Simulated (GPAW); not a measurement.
## Ballistic transport through biphenyl-4,4'-dithiol between two Pt chains, cheap and dear

Wanted: the zero-bias transmission of biphenyl-4,4'-dithiol between two Pt chains on a ladder of levels, with run times.

Main program and level: GPAW 26.7.0; GPAW LCAO, PAW setups; Landauer transmission from Green's functions with principal layers (ASE), zero bias.

Report form: the programs' logs are mostly left out.

## (1) Set-up

The cell holds 36 atoms: 14 Pt, 2 S, 8 H and 12 C. Cell: a = 11.942 Å, b = 9.932 Å, c = 45.679 Å, α = 90.0°, β = 90.0°, γ = 90.0°. Regions: left lead, 7 atoms (7 Pt); channel, 22 atoms (2 S, 8 H and 12 C); right lead, 7 atoms (7 Pt). Vacuum lies along a and b. The structure is stacked along c, and the current runs across the ab planes.

## (2) GPAW, dzp

The script solves lead and junction separately, takes H and S in the orbital basis, and joins semi-infinite leads through their self-energies; the dzp basis is the working standard.

run.py

```python
import json
import numpy as np
from ase import Atoms
from ase.transport.calculators import TransportCalculator
from gpaw import GPAW, FermiDirac
from gpaw.lcao.tools import get_lcao_hamiltonian
from scipy.linalg import eigh

# The junction with lead layers at both ends, along the third cell vector
device = Atoms(
    ['Pt', 'Pt', 'Pt', 'Pt', 'Pt', 'Pt', 'Pt', 'S', 'H', 'C', 'H', 'C', 'C', 'C', 'C', 'H', 'H', 'C', 'H', 'C', 'C', 'H', 'C', 'C', 'H', 'C', 'C', 'H', 'S', 'Pt', 'Pt', 'Pt', 'Pt', 'Pt', 'Pt', 'Pt'],
    positions=[
        [5.97102, 4.96613, 1.20000],
        [5.97102, 4.96613, 3.60000],
        [5.97102, 4.96613, 6.00000],
        [5.97102, 4.96613, 8.40000],
        [5.97102, 4.96613, 10.80000],
        [5.97102, 4.96613, 13.20000],
        [5.97102, 4.96613, 15.60000],
        [4.73308, 4.90328, 17.59652],
        [6.87509, 5.87071, 19.33439],
        [5.03900, 4.72637, 19.33933],
        [3.25000, 3.56796, 19.69586],
        [6.16515, 5.30169, 19.92925],
        [4.13628, 4.02028, 20.13489],
        [6.39085, 5.16125, 21.30346],
        [4.36359, 3.88199, 21.50877],
        [7.27116, 5.62914, 21.74052],
        [3.64976, 3.31418, 22.10273],
        [5.49500, 4.44880, 22.11700],
        [7.72747, 3.48424, 23.35548],
        [5.73311, 4.30395, 23.56225],
        [6.94737, 3.79367, 24.04854],
        [3.80017, 5.07558, 24.16087],
        [4.75213, 4.66949, 24.49822],
        [7.17429, 3.65510, 25.42247],
        [8.12372, 3.25000, 25.76497],
        [4.97737, 4.53323, 25.87292],
        [6.19227, 4.03003, 26.33982],
        [4.19181, 4.82255, 26.56634],
        [6.49070, 3.84119, 28.08271],
        [5.97102, 4.96613, 30.07944],
        [5.97102, 4.96613, 32.47944],
        [5.97102, 4.96613, 34.87944],
        [5.97102, 4.96613, 37.27944],
        [5.97102, 4.96613, 39.67944],
        [5.97102, 4.96613, 42.07944],
        [5.97102, 4.96613, 44.47944]],
    cell=[[11.94203, 0.0, 0.0], [0.0, 9.93226, 0.0], [0.0, 0.0, 45.67944]],
    pbc=True)

# One principal layer of the lead: the first 5 atoms of the device
lead = Atoms(
    ['Pt', 'Pt', 'Pt', 'Pt', 'Pt'],
    positions=[
        [5.97102, 4.96613, 1.20000],
        [5.97102, 4.96613, 3.60000],
        [5.97102, 4.96613, 6.00000],
        [5.97102, 4.96613, 8.40000],
        [5.97102, 4.96613, 10.80000]],
    cell=[[11.94203, 0.0, 0.0], [0.0, 9.93226, 0.0], [0.0, 0.0, 12.0]],
    pbc=True)

settings = dict(mode='lcao', basis='dzp', xc='PBE', h=0.2,
                occupations=FermiDirac(0.1), maxiter=250,
                mixer=dict(beta=0.1, nmaxold=8, weight=100.0),
                convergence=dict(density=0.0001))
energies = np.arange(-3, 3 + 1e-9, 0.075)
eta = 0.0001
n1, n2 = 1, 1
# k and -k transmit alike, so half of the mesh across the current serves
mesh = [(i, j) for i in range(n1) for j in range(n2) if (i, j) <= (-i % n1, -j % n2)]
weights = np.array([1 if (i, j) == (-i % n1, -j % n2) else 2 for i, j in mesh]) / (n1 * n2)

# [... helper functions left out ...]
fermi_lead = ground_state(lead, (1, 1, 10), 'lead.txt')
fermi_device = ground_state(device, (1, 1, 2), 'device.txt')
# [... loop over the mesh left out, but for ...]
        # Shift the lead onto the potential of the device's first layer
        shift = ((H[:, 0, 0] - H0[:, 0, 0]) / S0[0, 0]).real.mean()
# [...]
kT = 8.617333e-5 * 500
bias = [0.1, 0.2, 0.5, 1.0, 1.5, 2.0]
# [... integrals and printing left out ...]
```

On the command line:

```sh
$ OMP_NUM_THREADS=1 OPENBLAS_NUM_THREADS=1 python run.py
```

Run time: 5.6 min. Hardware: 1 thread of Intel Xeon Platinum 8488C (Sapphire Rapids), shared host; peak memory 2.1 GiB.

This step gave:

```
conductance                                             : 0.4219 G₀
largest coupling past the next principal layer          : 8.09e-6 eV
largest misfit of the first principal layer             : 0.2319 eV
shift that aligns the lead                              : 0.005893 eV
basis functions of the junction                         : 600
basis functions of a principal layer                    : 135
transmission at the Fermi level (one spin)              : 0.4232
open channels of the lead at the Fermi level (one spin) : 4
```

One spin. Table of transmission, zone mean by energy, zero at the Fermi level:

```csv
energy (eV),"transmission, zone mean"
-3.0000,0.994
-2.7750,0.719
-2.5500,0.998
-2.4750,0.944
-2.2500,0.583
-2.0250,0.425
-1.7250,0.429
-1.5000,0.544
-1.2750,0.681
-0.9750,0.330
-0.7500,0.235
-0.5250,0.203
-0.2250,0.664
0.0000,0.423
0.2250,0.180
0.5250,0.0425
0.7500,6.5e-4
0.9750,4.7e-4
1.2750,4.1e-4
1.5000,4.2e-4
1.7250,5.0e-4
2.0250,7.4e-4
2.2500,0.00121
2.4750,0.00248
2.7750,0.0134
3.0000,0.470
```

Crossings of the lead's bands, unfolded to its shortest repeat. Table of open channels, zone mean by energy, zero at the Fermi level:

energy (eV), open channels, zone mean and a bar from the least value:
```
  -3.0000       3.00 ############
  -2.7750       3.00 ############
  -2.4750       3.00 ############
  -2.2500       3.00 ############
  -2.0250       3.00 ############
  -1.7250       3.00 ############
  -1.5000       4.00 ##################
  -1.2750       4.00 ##################
  -0.9750       6.00 ##############################
  -0.7500       6.00 ##############################
  -0.5250       6.00 ##############################
  -0.2250       4.00 ##################
   0.0000       4.00 ##################
   0.2250       4.00 ##################
   0.5250       3.00 ############
   0.7500       1.00 
   0.9750       1.00 
   1.2750       1.00 
   1.5000       1.00 
   1.7250       1.00 
   2.0250       1.00 
   2.2500       1.00 
   2.4750       1.00 
   2.7750       1.00 
   3.0000       1.00
```

Not self-consistent under bias; the bias window is split evenly. The current through one cell, from the zero-bias transmission by bias:

```csv
bias (V),"current through one cell, from the zero-bias transmission (μA)"
0.100,3.27
0.200,6.52
0.500,15.4
1.000,22.1
1.500,26.9
2.000,32.4
```

Transmission of the three most open eigenchannels against energy, zero at the Fermi level:

```csv
energy (eV),channel 1,channel 2,channel 3
-3.00,0.992,0.00190,3.1e-6
-2.77,0.718,0.00107,5.9e-6
-2.55,0.997,7.1e-4,9.8e-6
-2.40,0.816,5.9e-4,1.2e-5
-2.17,0.507,4.9e-4,1.2e-5
-1.95,0.408,4.3e-4,9.0e-6
-1.73,0.429,4.3e-4,4.1e-7
-1.57,0.504,3.4e-4,9.4e-7
-1.35,0.644,2.8e-4,2.7e-6
-1.12,0.490,2.0e-4,2.6e-6
-0.90,0.263,1.6e-4,2.8e-6
-0.75,0.234,1.8e-4,2.0e-6
-0.53,0.203,1.3e-4,2.2e-6
-0.30,0.273,1.9e-4,1.4e-6
-0.07,0.519,1.3e-4,1.9e-6
0.00,0.423,1.0e-4,2.0e-6
0.07,0.331,8.0e-5,2.1e-6
0.30,0.127,2.2e-5,5.3e-7
0.53,0.0425,7.6e-6,1.6e-7
0.75,6.5e-4,9.0e-12,0
0.90,5.2e-4,0,0
1.12,4.3e-4,0,0
1.35,4.1e-4,0,0
1.57,4.4e-4,0,0
1.73,5.0e-4,0,0
1.95,6.6e-4,0,0
2.17,0.00101,0,0
2.40,0.00189,0,0
2.55,0.00340,0,0
2.77,0.0134,0,0
3.00,0.470,0,0
```

Couplings past the next layer reach 8.1e-6 eV, small enough to drop; the matrix elements of the cell's first layer differ from the bulk lead's by up to 0.23 eV. That layer keeps its own values in the calculation, and only beyond it is the lead taken as perfect. The Fermi levels of lead and junction count from different zeros of potential, one for each periodic cell; with both set to zero, the small remaining shift is what aligns them. Without spin-orbit coupling, which is large for these atoms, channel counts and T are those of the scalar-relativistic bands. By hand: G = 0.4219 × 77.48 μS = 32.7 μS, a resistance of 30.6 kΩ; at 0.1 V a linear junction would pass 3.27 μA, and the integral over the bias window gives 3.27 μA.

## (3) GPAW, szp: basis = "szp(dzp)"

One radial function a shell plus polarisation makes the matrices smaller; the question is what that costs.

run.py, as its differences from that of step 2:

```diff
@@ -63,3 +63,3 @@
 
-settings = dict(mode='lcao', basis='dzp', xc='PBE', h=0.2,
+settings = dict(mode='lcao', basis='szp(dzp)', xc='PBE', h=0.2,
                 occupations=FermiDirac(0.1), maxiter=250,
```

Wall time 4 min (1 thread); peak memory 2 GiB.

This step gave:

```
conductance                                    : 0.3032 G₀
largest coupling past the next principal layer : 8.13e-6 eV
largest misfit of the first principal layer    : 0.2276 eV
shift that aligns the lead                     : 5.91e-4 eV
basis functions of the junction                : 368
basis functions of a principal layer           : 75
transmission at the Fermi level (one spin)     : 0.3009
```

One spin. The transmission, zone mean by energy, zero at the Fermi level:

energy (eV), transmission, zone mean and a bar:
```
    -3.00      0.280 #########
    -2.85      0.453 ##############
    -2.70      0.929 #############################
    -2.62      0.975 ##############################
    -2.55      0.785 ########################
    -2.33      0.367 ###########
    -2.17      0.275 ########
    -2.02      0.245 ########
    -1.88      0.245 ########
    -1.73      0.275 ########
    -1.57      0.328 ##########
    -1.35      0.377 ############
    -1.20      0.231 #######
    -1.05      0.195 ######
    -0.90      0.122 ####
    -0.75      0.133 ####
    -0.60      0.136 ####
    -0.38      0.103 ###
    -0.23      0.541 #################
    -0.07      0.373 ###########
     0.00      0.301 #########
     0.07      0.236 #######
     0.23      0.130 ####
     0.38      0.063 ##
     0.60      0.016 
     0.75      0.001 
     0.90      0.000 
     1.05      0.001 
     1.20      0.001 
     1.35      0.001 
     1.57      0.001 
     1.73      0.001 
     1.88      0.002 
     2.02      0.003 
     2.17      0.005 
     2.33      0.015 
     2.55      0.435 #############
     2.62      0.583 ##################
     2.70      0.130 ####
     2.85      0.034 #
     3.00      0.019 #
```

Crossings of the lead's bands, unfolded to its shortest repeat. The open channels, zone mean by energy, zero at the Fermi level:

```csv
energy (eV),"open channels, zone mean"
-3.00,3
-2.85,3
-2.70,3
-2.55,3
-2.33,3
-2.17,3
-2.02,3
-1.88,3
-1.73,3
-1.57,3
-1.35,4
-1.20,6
-1.05,6
-0.90,6
-0.75,6
-0.60,6
-0.38,6
-0.23,4
-0.07,4
0.00,4
0.07,4
0.23,4
0.38,3
0.60,3
0.75,1
0.90,1
1.05,1
1.20,1
1.35,1
1.57,1
1.73,1
1.88,1
2.02,1
2.17,1
2.33,1
2.55,1
2.70,1
2.85,1
3.00,1
```

Not self-consistent under bias; the bias window is split evenly. The current through one cell, from the zero-bias transmission by bias:

```csv
bias (V),"current through one cell, from the zero-bias transmission (μA)"
0.100,2.35
0.200,4.71
0.500,11.4
1.000,16.4
1.500,19.1
2.000,21.8
```

Transmission of the three most open eigenchannels against energy, zero at the Fermi level:

```csv
energy (eV),channel 1,channel 2,channel 3
-3.00,0.280,9.1e-5,1.2e-6
-2.77,0.672,8.5e-5,1.6e-6
-2.55,0.785,9.7e-5,1.8e-6
-2.40,0.451,1.1e-4,1.9e-6
-2.17,0.274,7.9e-4,1.5e-7
-1.95,0.241,1.9e-4,2.9e-7
-1.73,0.274,2.1e-4,6.8e-8
-1.57,0.328,2.1e-4,5.9e-9
-1.35,0.376,1.7e-4,1.3e-7
-1.12,0.233,1.3e-4,3.8e-7
-0.90,0.122,9.6e-5,1.4e-6
-0.75,0.133,1.3e-4,1.4e-6
-0.53,0.104,9.4e-5,2.7e-6
-0.30,0.247,1.6e-4,9.9e-7
-0.07,0.373,1.3e-4,1.5e-6
0.00,0.301,1.1e-4,1.6e-6
0.07,0.235,8.5e-5,1.6e-6
0.30,0.0897,1.9e-5,4.5e-8
0.53,0.0296,6.7e-6,3.0e-8
0.75,5.3e-4,0,0
0.90,5.0e-4,0,0
1.12,5.2e-4,0,0
1.35,6.1e-4,0,0
1.57,8.3e-4,0,0
1.73,0.00112,0,0
1.95,0.00210,0,0
2.17,0.00548,0,0
2.40,0.0302,0,0
2.55,0.435,0,0
2.77,0.0573,0,0
3.00,0.0190,0,0
```

The conductance, 0.303 G₀, lies 28 % below that of the dzp run.

## (4) Minimal basis

The minimal basis is the cheapest rung: no second zeta and no polarisation.

run.py, as its differences from that of step 3:

```diff
@@ -63,3 +63,3 @@
 
-settings = dict(mode='lcao', basis='szp(dzp)', xc='PBE', h=0.2,
+settings = dict(mode='lcao', basis='sz(dzp)', xc='PBE', h=0.2,
                 occupations=FermiDirac(0.1), maxiter=250,
```

The job ended after 3.1 min (1 thread; peak memory 2 GiB).

Numbers from this step:

```
conductance                                    : 0.2191 G₀
largest coupling past the next principal layer : 8.11e-6 eV
largest misfit of the first principal layer    : 0.08520 eV
shift that aligns the lead                     : 0.003401 eV
basis functions of the junction                : 232
basis functions of a principal layer           : 60
transmission at the Fermi level (one spin)     : 0.2147
```

One spin. Table of transmission, zone mean by energy, zero at the Fermi level:

```csv
energy (eV),"transmission, zone mean"
-3.00,0.393
-2.85,0.996
-2.70,0.487
-2.40,0.180
-2.17,0.158
-1.88,0.191
-1.57,0.294
-1.43,0.319
-1.27,0.258
-0.97,0.120
-0.75,0.108
-0.45,0.0619
-0.23,0.459
-0.15,0.354
0.00,0.215
0.15,0.122
0.45,0.0297
0.75,3.5e-4
0.97,3.5e-4
1.27,4.2e-4
1.57,6.2e-4
1.88,0.00124
2.17,0.00418
2.40,0.0257
2.55,0.677
2.70,0.0621
3.00,0.0109
```

The conductance, 0.219 G₀, lies 48 % below that of the dzp run.

## (5) RPBE in the dzp basis: xc = "RPBE"

Back in the dzp basis, the functional changes from PBE to RPBE, to set the spread between functionals beside that between bases.

run.py, as its differences from that of step 4:

```diff
@@ -63,3 +63,3 @@
 
-settings = dict(mode='lcao', basis='sz(dzp)', xc='PBE', h=0.2,
+settings = dict(mode='lcao', basis='dzp', xc='RPBE', h=0.2,
                 occupations=FermiDirac(0.1), maxiter=250,
```

The job ended after 5.6 min (1 thread; peak memory 2.1 GiB).

Numbers from this step:

```
conductance                                    : 0.4143 G₀
largest coupling past the next principal layer : 8.00e-6 eV
largest misfit of the first principal layer    : 0.2285 eV
shift that aligns the lead                     : 0.004904 eV
basis functions of the junction                : 600
basis functions of a principal layer           : 135
transmission at the Fermi level (one spin)     : 0.4157
```

One spin. Transmission, zone mean against energy, zero at the Fermi level:

energy (eV), transmission, zone mean and a bar:
```
    -3.00      0.995 ##############################
    -2.85      0.711 #####################
    -2.70      0.819 #########################
    -2.55      0.998 ##############################
    -2.33      0.680 ####################
    -2.17      0.508 ###############
    -2.02      0.426 #############
    -1.88      0.407 ############
    -1.73      0.430 #############
    -1.57      0.509 ###############
    -1.35      0.660 ####################
    -1.27      0.696 #####################
    -1.20      0.502 ###############
    -1.05      0.443 #############
    -0.90      0.265 ########
    -0.75      0.240 #######
    -0.60      0.245 #######
    -0.38      0.146 ####
    -0.23      0.658 ####################
    -0.07      0.508 ###############
     0.00      0.416 ############
     0.07      0.326 ##########
     0.23      0.177 #####
     0.38      0.085 ###
     0.60      0.025 #
     0.75      0.001 
     0.90      0.001 
     1.05      0.000 
     1.20      0.000 
     1.35      0.000 
     1.57      0.000 
     1.73      0.000 
     1.88      0.001 
     2.02      0.001 
     2.17      0.001 
     2.33      0.001 
     2.55      0.003 
     2.70      0.007 
     2.85      0.023 #
     3.00      0.292 #########
```

The conductance, 0.414 G₀, lies 1.8 % below that of the dzp run.

## (6) Cost and result by level

Times are for 1 thread of Intel Xeon Platinum 8488C (Sapphire Rapids), shared host. The series side by side:

```csv
no.,run,conductance (G₀),time,memory (GiB)
1,dzp,0.4219,5.6 min,2.1
2,szp,0.3032,4 min,2.0
3,sz,0.2191,3.1 min,2.0
4,dzp RPBE,0.4143,5.6 min,2.1
```

## (7) The levels side by side

The curves are compared point by point over the common energies.

This step: comparison of transmission and cost over codes and levels (GPAW 26.7.0).

Ladder, by row:

```csv
step,code,T at the Fermi level (sum over the listed spins),conductance (G0),r.m.s. T(E) from the first,wall time (s),peak memory (GiB),threads
dzp,GPAW,0.4232,0.4219,0,334.2,2.13,1
szp,GPAW,0.3009,0.3032,0.1932,241.2,2.05,1
sz,GPAW,0.2147,0.2191,0.256,187,1.97,1
dzp-RPBE,GPAW,0.4157,0.4143,0.02134,334.5,2.13,1
```

The transmission, zone mean, sum over the listed spins by energy, zero at the Fermi level:

```csv
energy (eV),dzp,szp,sz,dzp-RPBE
-3.0000,0.994,0.280,0.393,0.995
-2.8500,0.706,0.453,0.996,0.711
-2.7750,0.719,0.672,0.775,0.724
-2.6250,0.937,0.975,0.329,0.940
-2.5500,0.998,0.785,0.249,0.998
-2.4750,0.944,0.585,0.211,0.941
-2.2500,0.583,0.317,0.160,0.582
-2.0250,0.425,0.245,0.165,0.426
-1.7250,0.429,0.275,0.238,0.430
-1.5000,0.544,0.356,0.315,0.554
-1.2750,0.681,0.339,0.258,0.696
-0.9750,0.330,0.149,0.120,0.330
-0.7500,0.235,0.133,0.108,0.240
-0.5250,0.203,0.104,0.0811,0.190
-0.2250,0.664,0.541,0.459,0.658
0.0000,0.423,0.301,0.215,0.416
0.2250,0.180,0.130,0.0872,0.177
0.5250,0.0425,0.0296,0.0190,0.0411
0.7500,6.5e-4,5.3e-4,3.5e-4,6.4e-4
0.9750,4.7e-4,5.0e-4,3.5e-4,4.6e-4
1.2750,4.1e-4,5.7e-4,4.2e-4,4.0e-4
1.5000,4.2e-4,7.4e-4,5.5e-4,4.1e-4
1.7250,5.0e-4,0.00112,8.4e-4,4.8e-4
2.0250,7.4e-4,0.00276,0.00207,7.1e-4
2.2500,0.00121,0.00854,0.00663,0.00115
2.4750,0.00248,0.0833,0.0830,0.00232
2.5500,0.00340,0.435,0.677,0.00315
2.6250,0.00492,0.583,0.250,0.00450
2.7750,0.0134,0.0573,0.0299,0.0117
3.0000,0.470,0.0190,0.0109,0.292
```

[end of part 1 of 2]

[Logs are printed without paths, hosts, clocks, repeated set-up lines and the standing remarks that a program may print on its own settings, such as how far it seeks lower states.]

[Hosts, paths, dates, database ids (printed as entryN), source tags and the programs' standing remarks are cut or masked in the printed files.]
